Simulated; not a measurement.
# honeycomb SnS bilayer, AA': dipole of the cell against applied field, fitted and tested on a withheld row

System: honeycomb SnS bilayer, AA', 2 S and 2 Sn in the cell. Cell as run: a = 3.626, b = 3.626, c = 24.619 Å, angles 90.0, 90.0, 120.0°, 4 atoms. From the study “Honeycomb SnS bilayer (AA') in a perpendicular field”.

Method: plane-wave DFT, PBEsol-D3(BJ), built-in PAW; response to a field along the normal, atoms held. Semilocal functionals give gaps that are too small, and excitons are not included. The field series itself is without spin-orbit coupling.

The table, with one value held back:

| applied field (V/Å) | dipole of the cell (e·Å) |
| --- | --- |
| -0.3 | -0.0507 |
| -0.1 | 0.0556 |
| 0 | 0.1083 |
| 0.1 | ? |
| 0.5 | 0.3683 |

Q: Fit the rows given and predict the dipole of the cell at applied field = 0.1 V/Å.

**Law.** In a weak field the induced dipole is proportional to the field, so the points should lie on a straight line whose intercept is the permanent dipole. In symbols, p = c0 + c1 F, with dipole of the cell in e·Å.

**Fit.** Least squares on 4 rows: the means are 0.025 for F and 0.120375 for the value; the sums about the means are Sxx = 0.3475 and Sxy = 0.181762. So c1 = Sxy/Sxx = 0.523058 and c0 = 0.120375 − c1 × 0.025 = 0.107299.

| applied field (V/Å) | computed | fit | computed − fit |
| --- | --- | --- | --- |
| -0.3 | -0.0507 | -0.04962 | -0.00108 |
| -0.1 | 0.0556 | 0.05499 | 0.00061 |
| 0 | 0.1083 | 0.10730 | 0.00100 |
| 0.5 | 0.3683 | 0.36883 | -0.00053 |

The slope, 0.523 e Å²/V, is the response of the cell; times 14.40 eV Å it is a polarisability volume α of 7.53 Å³. Over the cell's area of 11.39 Å², 4πα/A = 8.31 Å, which in a slab model is d (1 − 1/ε).

**Prediction.** At applied field = 0.1 V/Å the law predicts 0.15960 e·Å. The computed value is 0.1607 e·Å, 0.00110 above the prediction (0.7 % of it). The row lies between fitted rows, so this is an interpolation. The miss is 1.3 times the rms residual of the fit, 0.00084.

Measured cost of this study's runs, whether or not they are used above (PBEsol-D3(BJ), SnS, 4 atoms, k-mesh 12×12×1, cutoff 420 eV), all on 4 threads of Arm Neoverse V2, shared host:

| run | runs | wall time |
| --- | --- | --- |
| SCF, bands and DOS | 2 | 14 to 15 s each |
| SCF and bands | 3 | 8.4 to 8.8 s each |

[Hosts, paths, dates, database ids (printed as entryN), source tags and the programs' standing remarks are cut or masked in the printed files.]

[Maps of the electrostatic potential energy from the program leave out the sawtooth potential of an applied field or a dipole correction, so their vacuum need not be flat; planar profiles and work functions include it.]
